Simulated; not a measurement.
Records of electronic-structure calculations.

## H2Pb (model cell, started as rutile): relaxing the cell for a phonon run

It takes space group P4_2/mnm (No. 136, tetragonal). Conventional cell: a = 4.954 Å, b = 4.954 Å, c = 3.759 Å, α = 90.00°, β = 90.00°, γ = 90.00°. Nearest to Pb lie 6 H at 2.21 to 2.28 Å. Nearest to H lie 3 Pb at 2.21 to 2.28 Å. Farther neighbours are not listed.

| Quantity | Value |
| --- | --- |
| method | DFT PBEsol, scalar-relativistic, plane waves, PAW |
| program | unnamed code |
| settings of one run | cutoff 420 eV, 6×6×8 k-mesh, Methfessel-Paxton occupations, smearing width 0.15 eV |
| cost | 4 runs, 22 s in all on 8 threads of Arm Neoverse V1, shared host (the runs of this entry) |
| notes | The structure was built from a prototype and need not be the compound’s stable phase. Spin-orbit coupling is left out, which can matter for the heavy elements here. The starting cell was built on a prototype and not taken from a measurement, so the phase need not exist. |
| space group after relaxation (within 0.01 Å) | P4_2/mnm |
| lattice constant a | 4.954 Å |
| lattice constant b | 4.954 Å |
| lattice constant c | 3.759 Å |
| volume per atom | 15.4 Å³ |

The largest force component left is 0.15 meV/Å and the pressure is -0.001 GPa, within the tolerances set. The cell now holds 15.38 Å³/atom. The relaxation keeps the symmetry of its start, so it says nothing on stability against lower symmetry.

[Hosts, paths, dates, database ids (printed as entryN), source tags and the programs' standing remarks are cut or masked in the printed files.]
